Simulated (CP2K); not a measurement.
Two runs for the C K edge of methanol. Run A: CP2K XAS_TDP, all-electron GAPW, PBEh(45%), aug-cc-pVTZ, TDA, no relativity. Run B differs in one setting.

First lines with a strength over 0.0015. A:

| atom | energy (eV) | states | strength, one atom |
| --- | --- | --- | --- |
| C1 (bonded to O and 3 H) | 284.21 | 1 | 0.0210 |
|  | 284.95 | 1 | 0.0029 |
|  | 285.43 | 1 | 0.0246 |
|  | 285.48 | 1 | 0.0237 |
|  | 286.46 | 1 | 0.0129 |

B:

```csv
atom,energy (eV),states,"strength, one atom"
C1 (bonded to O and 3 H),269.51,1,0.0028
,270.65,1,0.0035
,270.73,1,0.0032
,271.45,1,0.0020
,272.12,1,0.0016
```

**Question.** Which was it: scalar relativity switched on, the functional, GW2X switched on, the basis?

The functional (functional from PBEh(45%) to PBE; the lines alone don't name the new value). A functional moves all lines by electronvolts and changes their spacings and strengths. Against PBEh(45%) in aug-cc-pVTZ, the leading line moves by -14.70 eV, to 269.51 eV; the strength of C1's goes from 0.0210 to 0.0028, so the two may not be the same state. The next line of C1 over the strength cut lies 1.14 eV higher, against 0.74.

What the underlying runs cost (CP2K, core-level spectrum, CH4O, 6 atoms, basis aug-cc-pVTZ), all on 2 threads of Arm Neoverse V1, shared host:

| level | wall time |
| --- | --- |
| PBEh(45%), all-electron | 43 s |
| PBE, all-electron | 22 s |

[Banner, clock and machine lines of the logs are left out without a mark of their own.]

[Logs are printed without paths, hosts, clocks, repeated set-up lines and the standing remarks that a program may print on its own settings, such as how far it seeks lower states.]

[Hosts, paths, dates, database ids (printed as entryN), source tags and the programs' standing remarks are cut or masked in the printed files.]
